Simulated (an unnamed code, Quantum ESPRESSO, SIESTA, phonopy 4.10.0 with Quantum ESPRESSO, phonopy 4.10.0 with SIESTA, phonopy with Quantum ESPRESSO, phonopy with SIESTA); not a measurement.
# SbP (Pm-3m): converging finite-displacement phonons

Wanted: convergence of finite-displacement phonons of SbP (Pm-3m).

Program: Quantum ESPRESSO 7.5. Level of theory: DFT LDA, plane waves, GBRV ultrasoft pseudopotentials (first level). Results are calculated unless marked as measured.

The structure was built from a prototype and need not be the compound's stable phase.

### Step 1. The structure

Symmetry: Pm-3m, No. 221, cubic system. The conventional cell has a = 3.302 Å, b = 3.302 Å, c = 3.302 Å, α = 90.00°, β = 90.00°, γ = 90.00°. Nearest to Sb lie 8 P at 2.86 Å. P has 8 Sb at 2.86 Å nearest. Farther neighbours are not listed.

### Step 2. A probe with smearing

A cheap run with smearing and empty bands tells whether the crystal has a gap, which sets the smearing width and the k meshes later on.

This step: DFT LDA, scalar-relativistic, plane waves, PAW; PAW set soft_1 (unnamed code).

The input, input.yaml:

```yaml
crystal:
  lattice:
    - [3.30244, 0.0, 0.0]
    - [0.0, 3.30244, 0.0]
    - [0.0, 0.0, 3.30244]
  atoms:
    - { symbol: Sb, position: [0.0, 0.0, 0.0] }
    - { symbol: P, position: [0.5, 0.5, 0.5] }
kpoints:
  mp_grid: { grid: [6, 6, 6] }
hamiltonian:
  xc: lda
  pseudopotentials: { kind: paw, paw: { folder: soft_1 }, xc_functional: pbe }
scf:
  occupations: { method: gaussian, width: 0.1 }
output:
  forces: true
  stress: true
  eigenvalues: true
```

On the command line:

```
$ dft run input.yaml --threads 4 --pin off --max-ram 9216MiB --backend cpu --events-out ev --progress --plain --runs-dir out
```

Numbers of over 12 decimals in the logs are rounded to 6 here.

The program printed:

```text
Engine: dft, aarch64-unknown-linux-gnu
Pseudopotentials: kind: paw
Pseudopotential: Sb, paw, valence charge 15, recommended cutoff 420 eV (normal), soft_1/Sb.paw
Pseudopotential: P, paw, valence charge 5, recommended cutoff 420 eV (normal), soft_1/P.paw
Functional definition: SPW92
  exchange = slater_x
  correlation = pw_c
Crystal: 2 atoms, lattice volume = 36.017 Å³
Basis set: ecut = 420 eV, 739 PW (Γ)
Bands: 14, of which v1, the nominal top of the filled ones, is band 10 counted from 1 (9 counted from 0)
Symmetry: 48 space group operations
Space group: Pm-3m (ITA 221), of the structure as read, at distance tolerance 3.3e-5 Å
k-points: 20 of 216
Non-local potential: Sb, projectors of the file, l = 0: 2, l = 1: 2, l = 2: 2, l = 3: 1
Non-local potential: P, projectors of the file, l = 0: 2, l = 1: 2, l = 2: 1
PAW form: soft (Blöchl's): semilocal exchange-correlation on the pseudo side does not see the compensation charge
[...]
E_ewald      = -1808.686684
  E_core_change = 0.676162  (= ΣΔE_core)
  E_smearing   = -0.012639  (= −TS)
  E_closure    = -0.000000  (closes the sum)
  Σ components = -7060.886551   (vs F -7060.886551, Δ=0.00e0)
--- Forces (eV/Å), atoms counted from 1 ---
  atom   1  Sb    -0.00000000    -0.00000000    -0.00000000
  atom   2  P      0.00000000    -0.00000000    -0.00000000
  max |Σ_I F_I| component: 5.26e-31 eV/Å
--- Stress (GPa, compression-positive) ---
        9.000654       0.000000       0.000000
        0.000000       9.000654       0.000000
        0.000000       0.000000       9.000654
  P = ⅓ Tr σ = 9.0007 GPa (90.007 kbar)
--- Band table (eV; the first three rows and the last of 20) ---
  k-point 0: bands = [... 6 lower, 8.9987, 11.0792, 11.0792, 11.0792, 16.4039, 16.4039, 20.9067, 20.9067]
  k-point 1: bands = [... 6 lower, 7.0961, 11.4532, 11.4532, 11.6192, 16.7156, 18.2521, 19.4953, 19.4953]
  k-point 2: bands = [... 6 lower, 4.1899, 12.5261, 12.5261, 12.6705, 16.6582, 16.9948, 16.9948, 17.6130]
  k-point 19: bands = [... 6 lower, 6.8410, 9.8403, 9.8403, 9.8403, 9.9816, 9.9816, 9.9816, 30.7297]
[key lines of the parts left out:]
SCF converged after 6 iterations
Free energy (F): -7060.886551 eV
Fermi energy:    13.583787 eV
```

It took 0.32 s on 4 threads of Arm Neoverse V2, shared host; peak memory 0.3 GiB.

Worked out from the results:

```yaml
pressure: 9.001 GPa
volume_per_atom: 18.01 Å³
gap_on_the_k_mesh: 0 eV
```

No gap opens on this mesh, so smearing is kept; the start stands at 9.0 GPa.

### Step 3. Relaxing the cell, Quantum ESPRESSO LDA

A level has its own equilibrium cell, which is sought here; levels that aren't relaxed below take the first one's cell. Plane waves with GBRV ultrasoft potentials: the basis doesn't move with the atoms and converges with the cutoff.

This step: DFT LDA, plane waves, GBRV ultrasoft pseudopotentials (Quantum ESPRESSO 7.5).

The input, relax.py:

```python
import os
import numpy as np
from ase.io import read, write
from ase.calculators.espresso import Espresso, EspressoProfile
from ase.constraints import FixSymmetry
from ase.optimize import BFGS
from ase.filters import FrechetCellFilter

def calculator(label):
    return Espresso(profile=EspressoProfile(command='mpirun -n 4 pw.x -nk 4', pseudo_dir=os.path.abspath('pseudo')), directory=label,
                    pseudopotentials={'Sb': 'Sb.upf', 'P': 'P.upf'}, kpts=(12, 12, 12),
                    input_data=dict(ecutwfc=54.0, ecutrho=324.0, occupations='smearing', smearing='fd', degauss=0.00735, conv_thr=1e-10,
                                    mixing_beta=0.7, electron_maxstep=200, tprnfor=True, tstress=True))

atoms = read('POSCAR')
atoms.set_constraint(FixSymmetry(atoms, symprec=1e-3))
atoms.calc = calculator('relax')
opt = BFGS(FrechetCellFilter(atoms), trajectory='relax.traj')
if not opt.run(fmax=0.002, steps=80):
    raise RuntimeError('relaxation not converged')
print('cell', atoms.cell.cellpar().round(4), 'volume per atom', round(atoms.get_volume() / len(atoms), 4))
```

The input, POSCAR:

```
Sb P 
 1.0000000000000000
     3.3024399999999998    0.0000000000000000    0.0000000000000000
     0.0000000000000000    3.3024399999999998    0.0000000000000000
     0.0000000000000000    0.0000000000000000    3.3024399999999998
 Sb  P  
   1   1
Direct
  0.0000000000000000  0.0000000000000000  0.0000000000000000
  0.5000000000000000  0.5000000000000000  0.5000000000000000
```

On the command line:

```
$ python relax.py
```

The program printed:

```text
[clock times left out]
Step          Energy          fmax
BFGS:    0    -2722.041350        0.996636
BFGS:    1    -2722.078140        0.720657
BFGS:    2    -2722.121249        0.060117
BFGS:    3    -2722.121593        0.004183
BFGS:    4    -2722.121596        0.000018
cell [ 3.3946  3.3946  3.3946 90.     90.     90.    ] volume per atom 19.5586
```

Relaxation path:

| step | energy less that of the first step (eV) | volume (Å³) |
| --- | --- | --- |
| 1 | 0.0000 | 36.02 |
| 2 | -0.0368 | 36.79 |
| 3 | -0.0799 | 38.90 |
| 4 | -0.0802 | 39.10 |
| 5 | -0.0802 | 39.12 |

| conventional cell, symmetrised | before | after | change |
| --- | --- | --- | --- |
| a (Å) | 3.302 | 3.395 | +2.8 % |
| b (Å) | 3.302 | 3.395 | +2.8 % |
| c (Å) | 3.302 | 3.395 | +2.8 % |
| volume (Å³/atom) | 18.01 | 19.56 | +8.6 % |

The relaxed structure:

```cif
data_structure
_symmetry_space_group_name_H-M 'P 1'
_symmetry_Int_Tables_number 1
_cell_length_a 3.3946
_cell_length_b 3.3946
_cell_length_c 3.3946
_cell_angle_alpha 90.000
_cell_angle_beta 90.000
_cell_angle_gamma 90.000
_cell_volume 39.12
loop_
_atom_site_label
_atom_site_type_symbol
_atom_site_fract_x
_atom_site_fract_y
_atom_site_fract_z
_atom_site_occupancy
Sb1 Sb 0.00000 0.00000 0.00000 1
P2 P 0.50000 0.50000 0.50000 1
```

Numbers from this step:

- volume per atom: 19.56 Å³

The cutoff is raised for this step, since the stress converges more slowly than the forces and a low one would shrink the cell.

### Step 4. Forces on displaced atoms, Quantum ESPRESSO LDA (own cell)

At the zone centre all cells move alike, so single atoms of the unit cell are moved, by 0.02 Å along the few directions that symmetry leaves unlike. A plane-wave run of another program serves as the yardstick of the series.

The input, forces.py:

```python
import os
import numpy as np
from ase.io import read, write
from ase.calculators.espresso import Espresso, EspressoProfile
from glob import glob

def calculator(label):
    return Espresso(profile=EspressoProfile(command='mpirun -n 4 pw.x -nk 4', pseudo_dir=os.path.abspath('pseudo')), directory=label,
                    pseudopotentials={'Sb': 'Sb.upf', 'P': 'P.upf'}, kpts=(12, 12, 12),
                    input_data=dict(ecutwfc=40.0, ecutrho=240.0, occupations='smearing', smearing='fd', degauss=0.00735, conv_thr=1e-10,
                                    mixing_beta=0.7, electron_maxstep=200, tprnfor=True, tstress=False))

forces = []
for name in sorted(glob('POSCAR-*')):
    atoms = read(name, format='vasp')
    atoms.calc = calculator(name.replace('POSCAR', 'disp'))
    forces.append(atoms.get_forces())
    print(name, 'energy', round(atoms.get_potential_energy(), 6), 'eV  largest force', round(float(abs(forces[-1]).max()), 5), 'eV/A', flush=True)
np.save('forces.npy', np.array(forces))
```

The input, POSCAR:

```
Sb P 
 1.0000000000000000
     3.3946070999999995    0.0000000000000000    0.0000000000000000
     0.0000000000000000    3.3946070999999995    0.0000000000000000
     0.0000000000000000    0.0000000000000000    3.3946070999999995
 Sb  P  
   1   1
Direct
  0.0000000000000000  0.0000000000000000  0.0000000000000000
  0.5000000000000000  0.5000000000000000  0.5000000000000000
```

The input, displace.py:

```python
import phonopy
from phonopy.interface.calculator import read_crystal_structure, write_supercells_with_displacements

cell, info = read_crystal_structure('POSCAR', interface_mode='vasp')
ph = phonopy.Phonopy(cell, supercell_matrix=[1, 1, 1], primitive_matrix='P')
ph.generate_displacements(distance=0.02)
write_supercells_with_displacements('vasp', ph.supercell, ph.supercells_with_displacements)
ph.save('phonopy_disp.yaml')
print(len(ph.supercells_with_displacements), 'displaced supercells of', len(ph.supercell), 'atoms')
```

On the command line:

```
$ python displace.py
$ python forces.py
```

The program printed:

```text
POSCAR-001 energy -2722.109598 eV  largest force 0.00734 eV/A
POSCAR-002 energy -2722.109632 eV  largest force 0.00734 eV/A
```

The largest force component is 0.0073 eV/Å. The forces are taken at 40 Ry, well under the cutoff of the relaxation, so they carry a larger basis error.

### Step 5. From forces to phonons, Quantum ESPRESSO LDA (own cell)

Forces over shifts give the constants, symmetry fills in the rest, and the drift of the forces is removed so that the acoustic modes vanish at Γ.

The input, phonons.py:

```python
import numpy as np
import phonopy

ph = phonopy.load('phonopy_disp.yaml', produce_fc=False, is_nac=False)
f = np.load('forces.npy')
ph.forces = f - f.mean(axis=1, keepdims=True)
ph.produce_force_constants()
ph.symmetrize_force_constants()
ph.run_qpoints([[0, 0, 0]])
print('THz', np.round(ph.qpoints.frequencies[0], 3))
ph.set_irreps([0, 0, 0], degeneracy_tolerance=0.05)
ph.show_irreps()
```

On the command line:

```
$ python phonons.py
```

The program printed:

```text
THz [-1.906 -1.906 -1.906 -0.    -0.     0.   ]

-------------------------------
  Irreducible representations
-------------------------------
q-point: [0. 0. 0.]
Point group: m-3m
Point group at q-point: m-3m

Original rotation matrices:

     1         2         3         4         5         6
 --------  --------  --------  --------  --------  --------
  1  0  0  -1  0  0   0 -1  0   0  1  0  -1  0  0   1  0  0
  0  1  0   0 -1  0   1  0  0  -1  0  0   0 -1  0   0  1  0
  0  0  1   0  0 -1   0  0  1   0  0 -1   0  0  1   0  0 -1

     7         8         9        10        11        12
 --------  --------  --------  --------  --------  --------
  0  1  0   0 -1  0   1  0  0  -1  0  0   0 -1  0   0  1  0
 -1  0  0   1  0  0   0 -1  0   0  1  0  -1  0  0   1  0  0
  0  0  1   0  0 -1   0  0 -1   0  0  1   0  0 -1   0  0  1

    13        14        15        16        17        18
 --------  --------  --------  --------  --------  --------
 -1  0  0   1  0  0   0  1  0   0 -1  0   0  0  1   0  0 -1
  0  1  0   0 -1  0   1  0  0  -1  0  0   1  0  0  -1  0  0
  0  0 -1   0  0  1   0  0 -1   0  0  1   0  1  0   0 -1  0

    19        20        21        22        23        24
 --------  --------  --------  --------  --------  --------
  0  0  1   0  0 -1   0  0  1   0  0 -1   0  0  1   0  0 -1
  0 -1  0   0  1  0  -1  0  0   1  0  0   0  1  0   0 -1  0
  1  0  0  -1  0  0   0 -1  0   0  1  0  -1  0  0   1  0  0

    25        26        27        28        29        30
 --------  --------  --------  --------  --------  --------
  0  0 -1   0  0  1   0  0 -1   0  0  1   0  0 -1   0  0  1
  1  0  0  -1  0  0   0 -1  0   0  1  0  -1  0  0   1  0  0
  0 -1  0   0  1  0  -1  0  0   1  0  0   0  1  0   0 -1  0

    31        32        33        34        35        36
 --------  --------  --------  --------  --------  --------
  0  0 -1   0  0  1   0  1  0   0 -1  0   1  0  0  -1  0  0
[...]
37        38        39        40        41        42
 --------  --------  --------  --------  --------  --------
[...]
43        44        45        46        47        48
 --------  --------  --------  --------  --------  --------
[...]
Transformation matrix:

 1.000  0.000  0.000
 0.000  1.000  0.000
 0.000  0.000  1.000

Rotation matrices after transformation matrix:

     E         i        C4        S4       C4^2       sgh
 --------  --------  --------  --------  --------  --------
[...]
C4        S4       C4^2       sgh       C2        sgd
 --------  --------  --------  --------  --------  --------
[...]
C4^2       sgh       C2        sgd       C3        S6
 --------  --------  --------  --------  --------  --------
[...]
C2        sgd       C3        S6        C4        S4
 --------  --------  --------  --------  --------  --------
[...]
C3        S6        C2        sgd       C3        S6
 --------  --------  --------  --------  --------  --------
[...]
C4        S4        C3        S6        C4        S4
 --------  --------  --------  --------  --------  --------
[...]
0  1  0   0 -1  0   0  0  1   0  0 -1   0  0  1   0  0 -1
  1  0  0  -1  0  0   1  0  0  -1  0  0   0 -1  0   0  1  0

    C3        S6        C2        sgd       C3        S6
 --------  --------  --------  --------  --------  --------
  0 -1  0   0  1  0  -1  0  0   1  0  0   0 -1  0   0  1  0
  0  0  1   0  0 -1   0  0  1   0  0 -1   0  0 -1   0  0  1
 -1  0  0   1  0  0   0  1  0   0 -1  0   1  0  0  -1  0  0

    C2        sgd       C3        S6        C4        S4
 --------  --------  --------  --------  --------  --------
 -1  0  0   1  0  0   0  1  0   0 -1  0   1  0  0  -1  0  0
  0  0 -1   0  0  1   0  0 -1   0  0  1   0  0 -1   0  0  1
  0 -1  0   0  1  0  -1  0  0   1  0  0   0  1  0   0 -1  0

Character table:

  1 (  -1.906): T1u
    ( 3,   0.0) ( 3, 180.0) ( 1,   0.0) ( 1, 180.0) ( 1, 180.0) ( 1,   0.0)
    ( 1,   0.0) ( 1, 180.0) ( 1, 180.0) ( 1,   0.0) ( 1, 180.0) ( 1,   0.0)
    ( 1, 180.0) ( 1,   0.0) ( 1, 180.0) ( 1,   0.0) ( 0,   0.0) ( 0,   0.0)
    ( 1, 180.0) ( 1,   0.0) ( 0,   0.0) ( 0,   0.0) ( 1,   0.0) ( 1, 180.0)
    ( 0,   0.0) ( 0,   0.0) ( 1, 180.0) ( 1,   0.0) ( 0,   0.0) ( 0,   0.0)
    ( 1,   0.0) ( 1, 180.0) ( 0,   0.0) ( 0,   0.0) ( 1,   0.0) ( 1, 180.0)
    ( 0,   0.0) ( 0,   0.0) ( 1, 180.0) ( 1,   0.0) ( 0,   0.0) ( 0,   0.0)
    ( 1, 180.0) ( 1,   0.0) ( 0,   0.0) ( 0,   0.0) ( 1,   0.0) ( 1, 180.0)

  4 (  -0.000): T1u
    ( 3,   0.0) ( 3, 180.0) ( 1,   0.0) ( 1, 180.0) ( 1, 180.0) ( 1,   0.0)
    ( 1,   0.0) ( 1, 180.0) ( 1, 180.0) ( 1,   0.0) ( 1, 180.0) ( 1,   0.0)
    ( 1, 180.0) ( 1,   0.0) ( 1, 180.0) ( 1,   0.0) ( 0,   0.0) ( 0,   0.0)
    ( 1, 180.0) ( 1,   0.0) ( 0,   0.0) ( 0,   0.0) ( 1,   0.0) ( 1, 180.0)
    ( 0,   0.0) ( 0,   0.0) ( 1, 180.0) ( 1,   0.0) ( 0,   0.0) ( 0,   0.0)
    ( 1,   0.0) ( 1, 180.0) ( 0,   0.0) ( 0,   0.0) ( 1,   0.0) ( 1, 180.0)
    ( 0,   0.0) ( 0,   0.0) ( 1, 180.0) ( 1,   0.0) ( 0,   0.0) ( 0,   0.0)
    ( 1, 180.0) ( 1,   0.0) ( 0,   0.0) ( 0,   0.0) ( 1,   0.0) ( 1, 180.0)
```

Numbers from this step:

```yaml
highest_optical_zone_centre_mode_no_lo_to_term: -63.59 cm⁻¹
lowest_optical_zone_centre_mode: -63.59 cm⁻¹
```

No LO-TO term; unit eigenvectors of the mass-weighted matrix. Modes at Γ, with each element's share of the kinetic energy (negative means imaginary):

| mode | frequency (cm⁻¹) | symmetry | Sb % | P % |
| --- | --- | --- | --- | --- |
| 1 | -63.6 | T1u | 20 | 80 |
| 2 | -63.6 | T1u | 20 | 80 |
| 3 | -63.6 | T1u | 20 | 80 |
| 4 | 0.0 | T1u | 80 | 20 |
| 5 | 0.0 | T1u | 80 | 20 |
| 6 | 0.0 | T1u | 80 | 20 |

Displacements in mode 3 (-63.6 cm⁻¹), the largest set to 1:
```
Sb1  0.00  0.00 -0.25
P2   0.00  0.00  1.00
```

The lowest optical mode at Γ is imaginary, 64i cm⁻¹.

### Step 6. Displaced cells, shift 0.02 Å

A small shift can drown in the noise of the forces and a large one picks up anharmonic terms, so the shift is scanned. Strictly confined atomic orbitals (DZ) keep the basis small; forces then carry an error of the basis and a ripple from the real-space grid.

This step: DFT LDA, numerical atomic orbitals (DZ), PseudoDojo norm-conserving pseudopotentials converted to PSML (SIESTA 5.4.2).

The input, forces.py:

```python
import os
import numpy as np
from ase.io import read, write
from ase.units import Rydberg
from ase.calculators.siesta import Siesta
from ase.calculators.siesta.parameters import Species
from glob import glob

def calculator(label):
    return Siesta(label='siesta', directory=label, command='mpirun -n 4 siesta < PREFIX.fdf > PREFIX.out', xc='PW92', basis_set='DZ',
                  energy_shift=0.005 * Rydberg, mesh_cutoff=800 * Rydberg, spin='non-polarized', pseudo_path=os.path.abspath('pseudo'), symlink_pseudos=True,
                  species=[Species(symbol=e, basis_set='DZ', pseudopotential=e + '.psml') for e in ['Sb', 'P']],
                  fdf_arguments={'kgrid.MonkhorstPack': ['12 0 0 0.0', '0 12 0 0.0', '0 0 12 0.0'], 'SCF.DM.Tolerance': 1e-6, 'MaxSCFIterations': 200, 'SCF.MustConverge': True,
                                 'ElectronicTemperature': '0.1 eV', 'SCF.Mixer.Weight': 0.2, 'SCF.Mixer.History': 8, 'Diag.ParallelOverK': True,
                                 'Grid.CellSampling': ['0.5 0.5 0.0', '0.5 0.0 0.5', '0.0 0.5 0.5']})

forces = []
for name in sorted(glob('POSCAR-*')):
    atoms = read(name, format='vasp')
    atoms.calc = calculator(name.replace('POSCAR', 'disp'))
    forces.append(atoms.get_forces())
    print(name, 'energy', round(atoms.get_potential_energy(), 6), 'eV  largest force', round(float(abs(forces[-1]).max()), 5), 'eV/A', flush=True)
np.save('forces.npy', np.array(forces))
```

POSCAR is that of step 4.

displace.py is that of step 4.

On the command line:

```
$ python displace.py
$ python forces.py
```

The program printed:

```text
POSCAR-001 energy -2656.158471 eV  largest force 0.05665 eV/A
POSCAR-002 energy -2656.158468 eV  largest force 0.05678 eV/A
```

Hardware: 4 MPI ranks.

The largest force component is 0.057 eV/Å.

### Step 7. Force constants by phonopy, shift 0.02 Å

phonons.py is that of step 5.

On the command line:

```
$ python phonons.py
```

The program printed:

```text
THz [0.    0.    0.    5.292 5.292 5.292]

-------------------------------
  Irreducible representations
-------------------------------
q-point: [0. 0. 0.]
Point group: m-3m
Point group at q-point: m-3m

Original rotation matrices:

     1         2         3         4         5         6
 --------  --------  --------  --------  --------  --------
  1  0  0  -1  0  0   0 -1  0   0  1  0  -1  0  0   1  0  0
  0  1  0   0 -1  0   1  0  0  -1  0  0   0 -1  0   0  1  0
  0  0  1   0  0 -1   0  0  1   0  0 -1   0  0  1   0  0 -1

     7         8         9        10        11        12
 --------  --------  --------  --------  --------  --------
[...]
13        14        15        16        17        18
 --------  --------  --------  --------  --------  --------
[...]
37        38        39        40        41        42
[...]
43        44        45        46        47        48
[...]
Transformation matrix:

 1.000  0.000  0.000
 0.000  1.000  0.000
 0.000  0.000  1.000

Rotation matrices after transformation matrix:

[...]
C4        S4       C4^2       sgh       C2        sgd
[...]
C4^2       sgh       C2        sgd       C3        S6
[...]
C2        sgd       C3        S6        C4        S4
[...]
C3        S6        C2        sgd       C3        S6
[...]
C4        S4        C3        S6        C4        S4
[...]
C3        S6        C2        sgd       C3        S6
 --------  --------  --------  --------  --------  --------
[...]
C2        sgd       C3        S6        C4        S4
 --------  --------  --------  --------  --------  --------
[...]
0  0 -1   0  0  1   0  0 -1   0  0  1   0  0 -1   0  0  1
  0 -1  0   0  1  0  -1  0  0   1  0  0   0  1  0   0 -1  0

Character table:

  1 (   0.000): T1u
    ( 3,   0.0) ( 3, 180.0) ( 1,   0.0) ( 1, 180.0) ( 1, 180.0) ( 1,   0.0)
    ( 1,   0.0) ( 1, 180.0) ( 1, 180.0) ( 1,   0.0) ( 1, 180.0) ( 1,   0.0)
    ( 1, 180.0) ( 1,   0.0) ( 1, 180.0) ( 1,   0.0) ( 0,   0.0) ( 0,   0.0)
[...]
4 (   5.292): T1u
[...]
( 0,   0.0) ( 0,   0.0) ( 1, 180.0) ( 1,   0.0) ( 0,   0.0) ( 0,   0.0)
    ( 1, 180.0) ( 1,   0.0) ( 0,   0.0) ( 0,   0.0) ( 1,   0.0) ( 1, 180.0)
```

The highest optical mode goes from 64i cm⁻¹ in the first run to 177 cm⁻¹ in the same cell. The imaginary modes of the first level are gone.

### Step 8. The two compared: Quantum ESPRESSO LDA GBRV ultrasoft 40 (own cell) and SIESTA LDA DZ, shift 0.02 A

Both runs label their modes, so like is set beside like.

Numbers from this step:

| Item | Value |
| --- | --- |
| root-mean-square difference | 240.1 cm⁻¹ |
| largest difference | 240.1 cm⁻¹ |

Optical modes, paired by symmetry label. Frequencies side by side, by row:

| q (reciprocal lattice) | mode | Quantum ESPRESSO LDA GBRV ultrasoft 40 (own cell) (cm⁻¹) | SIESTA LDA DZ, shift 0.02 A (cm⁻¹) |
| --- | --- | --- | --- |
| 0 0 0 | 1 | -63.59 | 176.5 |
| 0 0 0 | 2 | -63.59 | 176.5 |
| 0 0 0 | 3 | -63.59 | 176.5 |

The largest difference on the solved modes is 240.1 cm⁻¹, 378 % of the first level's largest frequency in size, on a mode that goes from 64i to 177 cm⁻¹.

[end of part 1 of 3]

[Host names and launcher messages were left out of these logs when they were recorded.]

[Logs are printed without paths, hosts, clocks, repeated set-up lines and the standing remarks that a program may print on its own settings, such as how far it seeks lower states.]

[Hosts, paths, dates, database ids (printed as entryN), source tags and the programs' standing remarks are cut or masked in the printed files.]
